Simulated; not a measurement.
# Scatterers in a linear Y chain

Wanted: T(E), conductance and thermopower of the chain with each of a few defects.

Program: an electronic-structure code. Level of theory: DFT PBEsol, plane waves, PAW; relaxation of a chain's period, in the first sound run; inputs show where later runs differ. Results are calculated unless marked as measured.

## (1) The structure

The cell holds 1 atom: 1 Y. Cell: a = 7.500 Å, b = 7.500 Å, c = 3.534 Å, α = 90.0°, β = 90.0°, γ = 90.0°. Vacuum lies along a and b. The structure's axis is c.

As a file:

```
Y
1.0
     7.50000    0.00000    0.00000
     0.00000    7.50000    0.00000
     0.00000    0.00000    3.53400
Y
1
Direct
  0.50000 0.50000 0.00000
```

## (2) Relaxing the period

Band widths follow the bond lengths, so the chain is relaxed first. The atoms and the third cell vector are free; the box across stays fixed as vacuum. Moments are seeded so that a magnetic state can form if it lies lower. A Fermi-Dirac smearing is set since the result may be a metal. The pressure printed is a third of the stress's trace over the whole box, vacuum included; only the stress along the axis is relaxed.

Input file input.yaml:

```yaml
crystal:
  lattice:
    - [7.5, 0.0, 0.0]
    - [0.0, 7.5, 0.0]
    - [0.0, 0.0, 3.534]
  atoms:
    - { symbol: "Y", position: [0.5, 0.5, 0.0], spin: 1.0 }
magnetization:
  spin_polarized: true
kpoints:
  mp_grid: { grid: [1, 1, 23] }
scf:
  occupations: { method: fermi_dirac, width: 0.05 }
hamiltonian:
  xc: pbesol
relax:
  cell: { fix: [a, b, alpha, beta, gamma] }
  max_steps: 60
```

On the command line:

```console
$ dft run input.yaml --threads 4 --pin off --max-ram 8192MiB --backend cpu --events-out ev --progress --plain --runs-dir out
```

Numbers of over 12 decimals in the logs are rounded to 6 here.

The program printed:

```text
Engine: dft, aarch64-unknown-linux-gnu
Pseudopotentials: kind: paw
Pseudopotential: Y, paw, valence charge 11, recommended cutoff 420 eV (normal), Y.paw
Functional definition: PBEsol
  exchange = pbesol_x
  correlation = pbesol_c
Crystal: 1 atoms, lattice volume = 198.787 Å³
Basis set: ecut = 420 eV, 3891 PW (Γ), exchange–correlation on 108×108×48 points (8 copies of the dense FFT grid, shifted against one another)
Bands: 10, of which v1, the nominal top of the filled ones, is band 6 counted from 1 (5 counted from 0)
Symmetry: 16 space group operations
Space group: P4/mmm (ITA 123), of the structure as read, at distance tolerance 5.8e-5 Å
Magnetic group: BNS 123.339 (UNI 999), of the structure as read, at distance tolerance 5.8e-5 Å
k-points: 12 of 23
Non-local potential: Y, projectors of the file, l = 0: 3, l = 1: 2, l = 2: 2, l = 3: 1
PAW form: soft (Blöchl's): semilocal exchange-correlation on the pseudo side does not see the compensation charge
PAW frozen core: Y, regenerated for the run's functional, and the local potential with it (the file was generated under x = pbe(κ = 0.804, μ = 0.219515), c = pbe(β = 0.066725))
PAW one-centre angular grid: Y, 590 points (default); XC on 64 Gauss nodes
Initial density: superposition of atomic densities (neutral atoms: chi_scale 0, normalization atom)
Starting moments: Σ|m| = 1 μB on 1 of 1 site
Initial wavefunctions: pseudopotential atomic-orbital guess
Functional: x = pbesol(κ = 0.804, μ = 0.123457), c = pbesol(β = 0.046)
SCF iter   1: F=—  HF=-3791.922391 eV  |F-HF|=—  |Δ(HF+E_count)|=         —  Δρ=9.42e-3 (↑9.42e-3 ↓4.56e-3)  dr2=8.82e-1  dr2_m=1.94e-2  M=1.224 μB ∫|m|=1.224 μB  β_m=0.30  ethr=3.10e-3  ⟨swp⟩=4.0  Hψ=1316  notcnv=0
Mixer restart at iter 1: flushing history
preconditioner: auto → LDOS  [metal: Δε(μ)=0.076 eV  Ē_g=1.922 eV  σ=0.050 eV  W_gap=0.36  n_scr=12 (ndim 8)  ℏωp=4.6 eV  f_vac=0.454  D(μ)=3.83/eV (n_scr^D=14)]
spin=Collinear: LDOS preconditioning applied to the charge; magnetization (m = ρ↑ − ρ↓) channel mixes plain (no charge-response kernel on spin).
SCF iter   2: F=—  HF=-3791.872540 eV  |F-HF|=—  |Δ(HF+E_count)|=   4.99e-2  Δρ=7.10e-3 (↑7.10e-3 ↓3.24e-3)  dr2=4.98e-1  dr2_m=1.31e-2  M=1.313 μB ∫|m|=1.313 μB  β_m=0.65  ethr=3.10e-3  ⟨swp⟩=1.3  Hψ=445  notcnv=0
SCF iter   3: F=—  HF=-3791.823100 eV  |F-HF|=—  |Δ(HF+E_count)|=   4.94e-2  Δρ=1.90e-3 (↑1.90e-3 ↓1.78e-3)  dr2=1.67e-2  dr2_m=8.44e-4  M=1.531 μB ∫|m|=1.531 μB  β_m=0.82  ethr=3.10e-3  ⟨swp⟩=2.7  Hψ=415  notcnv=0
SCF iter   4: F=—  HF=-3791.850512 eV  |F-HF|=—  |Δ(HF+E_count)|=         —  Δρ=5.00e-4 (↑4.20e-4 ↓5.00e-4)  dr2=3.34e-3  dr2_m=1.17e-5  M=1.540 μB ∫|m|=1.540 μB  β_m=0.82  ethr=1.52e-4  ⟨swp⟩=2.1  Hψ=428  notcnv=0
Mixer restart at iter 4: flushing history
SCF iter   5: F=—  HF=-3791.850426 eV  |F-HF|=—  |Δ(HF+E_count)|=   8.67e-5  Δρ=2.11e-4 (↑1.80e-4 ↓2.11e-4)  dr2=3.55e-4  dr2_m=1.11e-5  M=1.538 μB ∫|m|=1.538 μB  β_m=0.91  ethr=3.04e-5  ⟨swp⟩=2.8  Hψ=387  notcnv=0
SCF iter   6: F=—  HF=-3791.850762 eV  |F-HF|=—  |Δ(HF+E_count)|=   3.37e-4  Δρ=9.39e-5 (↑4.79e-5 ↓9.39e-5)  dr2=6.76e-5  dr2_m=3.25e-6  M=1.536 μB ∫|m|=1.536 μB  β_m=0.96  ethr=3.23e-6  ⟨swp⟩=2.1  Hψ=283  notcnv=0
SCF iter   7: F=—  HF=-3791.850820 eV  |F-HF|=—  |Δ(HF+E_count)|=   5.76e-5  Δρ=2.43e-5 (↑2.43e-5 ↓1.84e-5)  dr2=1.55e-6  dr2_m=6.69e-7  M=1.536 μB ∫|m|=1.536 μB  β_m=0.98  ethr=6.14e-7  ⟨swp⟩=2.2  Hψ=322  notcnv=0
SCF iter   8: F=—  HF=-3791.850826 eV  |F-HF|=—  |Δ(HF+E_count)|=   6.35e-6  Δρ=8.30e-6 (↑8.30e-6 ↓5.92e-6)  dr2=1.53e-7  dr2_m=6.84e-8  M=1.536 μB ∫|m|=1.536 μB  β_m=0.99  ethr=1.41e-8  ⟨swp⟩=2.2  Hψ=403  notcnv=0
SCF iter   9: F=—  HF=-3791.850827 eV  |F-HF|=—  |Δ(HF+E_count)|=   6.86e-7  Δρ=1.78e-6 (↑1.78e-6 ↓1.16e-6)  dr2=1.44e-8  dr2_m=9.35e-10  M=1.537 μB ∫|m|=1.537 μB  β_m=0.95  ethr=1.39e-9  ⟨swp⟩=2.2  Hψ=407  notcnv=0
SCF iter  10: F=-3791.850827 eV  HF=-3791.850827 eV  |F-HF|=1.97e-9  |Δ(HF+E_count)|=   7.48e-9  Δρ=4.08e-7 (↑4.08e-7 ↓3.37e-7)  dr2=1.22e-9  dr2_m=7.72e-11  M=1.537 μB ∫|m|=1.537 μB  ethr=1.31e-10  ⟨swp⟩=1.8  Hψ=809  notcnv=0
SCF 1 converged in 10 iterations: F = -3791.850827 eV  dr2 = 1.22e-9
  greatest PAW one-centre occupation: 0.993 electrons in one spin orbital (limit 2), on the Y atom at site 0 (counted from 0), in its partial waves of l = 0
relax step   1: F+E_penalty+E_count = -3791.85082692 eV  Δ(F+E_penalty+E_count) = +0.000e0 eV  max|allowed force component| = 0.000e0 eV/Å  Δτ_max = 0.0000 Å  P = -0.937 GPa  Ω = 198.787 Å³  fix = [a, b, alpha, beta, gamma]  reactions: a -0.516, b -0.516 GPa  (10 SCF iters, dr2 threshold 1.00e-7 eV, accepted)
Crystal: 1 atoms, lattice volume = 193.211 Å³
Basis set: ecut = 420 eV, 3787 PW (Γ), exchange–correlation on 108×108×48 points (8 copies of the dense FFT grid, shifted against one another)
Initial density: handed on by an earlier stage of this run
Starting moments: Σ|m| = 1 μB on 1 of 1 site; this step starts from the density that it was given
Initial wavefunctions: those handed on with the density
iter 1 solved again at ethr=4.46e-5 eV; its pass at ethr=3.10e-3 eV (dr2=4.91e-3 eV) is discarded
SCF iter   1: F=—  HF=-3791.905924 eV  |F-HF|=—  |Δ(HF+E_count)|=         —  Δρ=8.02e-4 (↑8.02e-4 ↓3.25e-4)  dr2=5.22e-3  dr2_m=2.47e-4  M=1.542 μB ∫|m|=1.542 μB  β_m=0.30  ethr=4.46e-5  ⟨swp⟩=1.3  Hψ=1734  notcnv=0
preconditioner: auto → LDOS  [metal: Δε(μ)=0.100 eV  Ē_g=1.883 eV  σ=0.050 eV  W_gap=0.46  n_scr=12 (ndim 8)  ℏωp=4.6 eV  f_vac=0.437  D(μ)=2.10/eV (n_scr^D=8)]
spin=Collinear: LDOS preconditioning applied to the charge; magnetization (m = ρ↑ − ρ↓) channel mixes plain (no charge-response kernel on spin).
SCF iter   2: F=—  HF=-3791.907442 eV  |F-HF|=—  |Δ(HF+E_count)|=   1.52e-3  Δρ=6.30e-4 (↑6.30e-4 ↓1.99e-4)  dr2=2.60e-3  dr2_m=1.59e-4  M=1.549 μB ∫|m|=1.549 μB  β_m=0.60  ethr=4.46e-5  ⟨swp⟩=1.1  Hψ=247  notcnv=0
preconditioner: auto → none  [insulator: Δε(μ)=0.112 eV  Ē_g=1.874 eV  σ=0.050 eV  W_gap=0.51  n_scr=12 (ndim 8)  ℏωp=4.6 eV  f_vac=0.438  D(μ)=2.15/eV (n_scr^D=8)  ε∞_Penn≈7.1]
SCF iter   3: F=—  HF=-3791.908431 eV  |F-HF|=—  |Δ(HF+E_count)|=   9.89e-4  Δρ=1.52e-4 (↑1.52e-4 ↓1.07e-4)  dr2=3.52e-5  dr2_m=1.71e-5  M=1.567 μB ∫|m|=1.567 μB  β_m=0.65  ethr=2.37e-5  ⟨swp⟩=2.1  Hψ=284  notcnv=0
SCF iter   4: F=—  HF=-3791.908518 eV  |F-HF|=—  |Δ(HF+E_count)|=   8.67e-5  Δρ=5.58e-5 (↑5.58e-5 ↓4.95e-5)  dr2=3.26e-6  dr2_m=3.58e-6  M=1.571 μB ∫|m|=1.571 μB  β_m=0.78  ethr=3.20e-7  ⟨swp⟩=2.7  Hψ=393  notcnv=0
[...]
SCF iter   6: F=—  HF=-3791.979832 eV  |F-HF|=—  |Δ(HF+E_count)|=   2.81e-6  Δρ=6.35e-6 (↑3.68e-6 ↓6.35e-6)  dr2=3.74e-8  dr2_m=4.10e-8  M=1.672 μB ∫|m|=1.672 μB  β_m=0.94  ethr=9.27e-9  ⟨swp⟩=2.8  Hψ=420  notcnv=0
iter 7 did not close the SCF: its close was put off for a magnetic moment that had not settled (scf_convergence_deferred on its scf_iter line)
SCF iter   7: F=-3791.979832 eV  HF=-3791.979832 eV  |F-HF|=8.96e-9  |Δ(HF+E_count)|=   2.00e-7  Δρ=1.98e-6 (↑1.98e-6 ↓9.51e-7)  dr2=4.73e-9  dr2_m=2.86e-9  M=1.672 μB ∫|m|=1.672 μB  β_m=0.97  ethr=3.40e-10  ⟨swp⟩=2.6  Hψ=876  notcnv=0
SCF iter   8: F=-3791.979832 eV  HF=-3791.979832 eV  |F-HF|=6.13e-10  |Δ(HF+E_count)|=   1.60e-8  Δρ=4.97e-7 (↑3.54e-7 ↓4.97e-7)  dr2=3.45e-10  dr2_m=2.33e-10  M=1.672 μB ∫|m|=1.672 μB  ethr=4.30e-11  ⟨swp⟩=1.5  Hψ=745  notcnv=0
SCF 3 converged in 8 iterations: F = -3791.979832 eV  dr2 = 3.45e-10
relax step   3: F+E_penalty+E_count = -3791.97983246 eV  Δ(F+E_penalty+E_count) = -7.129e-2 eV  max|allowed force component| = 0.000e0 eV/Å  Δτ_max = 0.0000 Å  P = -0.589 GPa  Ω = 183.520 Å³  energy of the carried Pulay correction = +2.798e-5 eV  fix = [a, b, alpha, beta, gamma]  reactions: a -0.530, b -0.530 GPa  (8 SCF iters, dr2 threshold 1.00e-7 eV, accepted)
[...]
relax step   4: F+E_penalty+E_count = -3792.02350987 eV  Δ(F+E_penalty+E_count) = -4.368e-2 eV  max|allowed force component| = 0.000e0 eV/Å  Δτ_max = 0.0000 Å  P = -0.779 GPa  Ω = 175.123 Å³  energy of the carried Pulay correction = +4.447e-5 eV  fix = [a, b, alpha, beta, gamma]  reactions: a -0.533, b -0.533 GPa  (22 SCF iters, dr2 threshold 1.00e-7 eV, accepted)
[...]
relax step   5: F+E_penalty+E_count = -3792.07062530 eV  Δ(F+E_penalty+E_count) = -4.712e-2 eV  max|allowed force component| = 0.000e0 eV/Å  Δτ_max = 0.0000 Å  P = -0.435 GPa  Ω = 165.433 Å³  energy of the carried Pulay correction = +6.459e-5 eV  fix = [a, b, alpha, beta, gamma]  reactions: a -0.578, b -0.578 GPa  (10 SCF iters, dr2 threshold 1.00e-7 eV, accepted)
[...]
relax step   6: F+E_penalty+E_count = -3792.07132640 eV  Δ(F+E_penalty+E_count) = -7.011e-4 eV  max|allowed force component| = 0.000e0 eV/Å  Δτ_max = 0.0000 Å  P = -0.396 GPa  Ω = 164.126 Å³  energy of the carried Pulay correction = +6.739e-5 eV  fix = [a, b, alpha, beta, gamma]  reactions: a -0.581, b -0.581 GPa  (9 SCF iters, dr2 threshold 5.68e-8 eV, accepted)
Basis set: ecut = 420 eV, 3225 PW (Γ), exchange–correlation on 108×108×40 points (8 copies of the dense FFT grid, shifted against one another)
Initial wavefunctions: pseudopotential atomic-orbital guess (no wavefunctions were taken with the density)
iter 1 solved again at ethr=7.20e-8 eV; its pass at ethr=3.10e-3 eV (dr2=7.92e-6 eV) is discarded
SCF iter   1: F=—  HF=-3792.071260 eV  |F-HF|=—  |Δ(HF+E_count)|=         —  Δρ=5.83e-6 (↑5.82e-6 ↓5.83e-6)  dr2=2.81e-8  dr2_m=1.36e-12  M=0.000 μB ∫|m|=0.000 μB  β_m=0.65  ethr=7.20e-8  ⟨swp⟩=4.1  Hψ=2268  notcnv=0
preconditioner: auto → none  [insulator: Δε(μ)=0.261 eV  Ē_g=2.124 eV  σ=0.050 eV  W_gap=0.75  n_scr=12 (ndim 8)  ℏωp=5.0 eV  f_vac=0.468  D(μ)=2.37/eV (n_scr^D=8)  ε∞_Penn≈6.6]
SCF iter   2: F=—  HF=-3792.071261 eV  |F-HF|=—  |Δ(HF+E_count)|=   1.16e-6  Δρ=2.05e-6 (↑2.04e-6 ↓2.05e-6)  dr2=6.68e-9  dr2_m=6.25e-13  M=0.000 μB ∫|m|=0.000 μB  β_m=0.51  ethr=2.55e-10  ⟨swp⟩=2.6  Hψ=380  notcnv=0
SCF iter   3: F=—  HF=-3792.071261 eV  |F-HF|=—  |Δ(HF+E_count)|=   1.54e-8  Δρ=1.05e-6 (↑1.04e-6 ↓1.05e-6)  dr2=7.37e-10  dr2_m=4.11e-13  M=0.000 μB ∫|m|=0.000 μB  β_m=0.61  ethr=6.08e-11  ⟨swp⟩=2.2  Hψ=282  notcnv=0
SCF iter   4: F=—  HF=-3792.071261 eV  |F-HF|=—  |Δ(HF+E_count)|=   5.37e-9  Δρ=1.02e-7 (↑1.02e-7 ↓1.01e-7)  dr2=1.79e-11  dr2_m=1.87e-13  M=0.000 μB ∫|m|=0.000 μB  β_m=0.75  ethr=6.70e-12  ⟨swp⟩=2.4  Hψ=364  notcnv=0
SCF iter   5: F=—  HF=-3792.071261 eV  |F-HF|=—  |Δ(HF+E_count)|=  1.97e-10  Δρ=2.10e-8 (↑2.10e-8 ↓1.50e-8)  dr2=4.13e-12  dr2_m=8.17e-14  M=0.000 μB ∫|m|=0.000 μB  β_m=0.88  ethr=1.00e-12  ⟨swp⟩=1.9  Hψ=273  notcnv=0
SCF iter   6: F=-3792.071261 eV  HF=-3792.071261 eV  |F-HF|=9.09e-13  |Δ(HF+E_count)|=  1.18e-11  Δρ=5.36e-9 (↑3.88e-9 ↓5.36e-9)  dr2=5.75e-14  dr2_m=1.81e-14  M=0.000 μB ∫|m|=0.000 μB  ethr=1.00e-12  ⟨swp⟩=4.0  Hψ=886  notcnv=0
the starting moments were not kept: the SCF closed with an absolute magnetisation of 1.2e-6 μB, where they sum to 1 μB in size (1 site). That is at most 0.1 of that sum. Measured as dr2_m measures the in/out step, that magnetisation stands 1.2e-13 eV from none, at or under the dr2_threshold of 1.0e-11 eV: it is no larger than a step whose dr2_m would equal this threshold.
SCF 7 converged in 6 iterations: F = -3792.071261 eV  dr2 = 5.75e-14
relax step   7: F+E_penalty+E_count = -3792.07126098 eV  Δ(F+E_penalty+E_count) = +6.542e-5 eV  max|allowed force component| = 0.000e0 eV/Å  Δτ_max = 0.0000 Å  P = -0.396 GPa  Ω = 164.126 Å³  fix = [a, b, alpha, beta, gamma]  reactions: a -0.581, b -0.581 GPa  stress off target by 2.47e-2 GPa on what of the cell is left free  SCF on the basis re-selected at this cell (its energy is not comparable with the rows above)  (6 SCF iters)
basis re-selected at this cell: Δ(F+E_penalty+E_count) = +6.542e-5 eV, ΔP = -0.000 GPa vs the last step (what re-selecting the basis moved, of the pressure what is left beyond the Pulay correction that the steps carried, after the strain that the cell walked since its last selection, with what the two solves' SCF thresholds leave and, on support functions, any second-order correction that the steps lacked; it is no measure of the basis error at this ecutwfc). The dense FFT grid was sized anew with the basis: this SCF ran on 54×54×20 points, the steps before it on 54×54×24, so part of this shift can come from that change (see relax.cell in the input reference). [rest of the remark cut]
SCF converged after 6 iterations
Magnetization: 0.0000 μB (5.5000 up, 5.5000 down)
Absolute magnetization: 0.0000 μB (∫|ρ↑−ρ↓|, with the PAW one-centre terms)
Spin contamination: 0.0000 ħ² per cell (⟨S²⟩ above its minimum at these occupations)
Per-site moments (μB) at R_I (Å): [(5.027008961753006e-7, 1.203594)]
Free energy (F): -3792.071261 eV
Harris-Foulkes:  -3792.071261 eV  (|F-HF|=9.09e-13)
Internal energy: -3792.051420 eV  (E = F + TS)
E sigma→0 (E₀):  -3792.061340 eV
Entropy (-TS):   -0.019841 eV (-19.841 meV/atom)
Fermi energy:    -0.484707 eV
--- Per-component energies (eV) ---
  E_band       = -234.143194
  E_kinetic    = 304.834259
  E_local      = -1496.124606  (includes V_loc(G=0)·N_el)
  E_nonlocal   = 53.078124
  E_hartree    = 576.914003
  E_xc         = -169.099065
  E_vxc        = -194.755666  (∫ρ·V_xc dr)
  E_paw        = -2773.743872  (= ΣΔE_a)
  E_vpaw       = -55.003306  (= ΣTr[D̂ρ^β])
  E_aug_tail   = 0.000002  (compensation charges beyond the density's cutoff)
  E_ewald      = -288.059037
  E_core_change = 0.148773  (= ΣΔE_core)
  E_smearing   = -0.019841  (= −TS)
  E_closure    = 0.000000  (closes the sum)
  Σ components = -3792.071261   (vs F -3792.071261, Δ=0.00e0)
--- Forces (eV/Å), atoms counted from 1 ---
  atom   1  Y      0.00000000     0.00000000     0.00000000
  max |Σ_I F_I| component: 1.89e-29 eV/Å
--- Stress (GPa, compression-positive) ---
       -0.581143       0.000000       0.000000
        0.000000      -0.581143       0.000000
        0.000000       0.000000      -0.024685
  P = ⅓ Tr σ = -0.3957 GPa (-3.957 kbar)
--- Relaxed structure (6 steps of the walk, 6 accepted, 1 SCFs on fresh bases) ---
  F+E_penalty+E_count = -3792.07126098 eV   max|allowed force component| = 0.000e0 eV/Å   (the final SCF, on the basis selected at the relaxed cell)
  cell:  # Å, volume = 164.1265 Å³
    - [7.5, 0.0, 0.0]
    - [0.0, 7.5, 0.0]
    - [0.0, 0.0, 2.917804]
  atoms:
    - { symbol: Y, position: [0.5, 0.5, 0.0] }
```

Elapsed: 9.3 s, on 4 threads of Arm Neoverse V1, shared host; peak memory 0.43 GiB.

Relaxation path:

| step | energy less that of the first step (eV) | largest force component (eV/Å) | pressure (GPa) | volume (Å³) |
| --- | --- | --- | --- | --- |
| 1 | 0.0000 | 0.0000 | -0.94 | 198.79 |
| 2 | -0.0577 | 0.0000 | -0.85 | 193.21 |
| 3 | -0.1290 | 0.0000 | -0.59 | 183.52 |
| 4 | -0.1727 | 0.0000 | -0.78 | 175.12 |
| 5 | -0.2198 | 0.0000 | -0.44 | 165.43 |
| 6 | -0.2205 | 0.0000 | -0.40 | 164.13 |
| 7* | -0.2204 | 0.0000 | -0.40 | 164.13 |

Relaxation steps marked * repeat the geometry before them on a plane-wave basis chosen anew for their cell, so energy and pressure can jump there.

| cell as run | before | after | change |
| --- | --- | --- | --- |
| c (Å) | 3.534 | 2.918 | -17.4 % |

Final coordinates:

```cif
data_structure
_symmetry_space_group_name_H-M 'P 1'
_symmetry_Int_Tables_number 1
_cell_length_a 7.5000
_cell_length_b 7.5000
_cell_length_c 2.9178
_cell_angle_alpha 90.000
_cell_angle_beta 90.000
_cell_angle_gamma 90.000
_cell_volume 164.13
loop_
_atom_site_label
_atom_site_type_symbol
_atom_site_fract_x
_atom_site_fract_y
_atom_site_fract_z
_atom_site_occupancy
Y1 Y 0.50000 0.50000 0.00000 1
```

This step gave:

```
energy at zero smearing    : -3792.0613 eV
cell length along the wire : 2.918 Å
```

The cell's length comes to 2.918 Å with no moment. That is -17 % against the start, more than a small adjustment.

The cell shrank by 17.4 % in its periodic edges.

(Part 1 of 5 ends here.)

[Logs are printed without paths, hosts, clocks, repeated set-up lines and the standing remarks that a program may print on its own settings, such as how far it seeks lower states.]

[Hosts, paths, dates, database ids (printed as entryN), source tags and the programs' standing remarks are cut or masked in the printed files.]
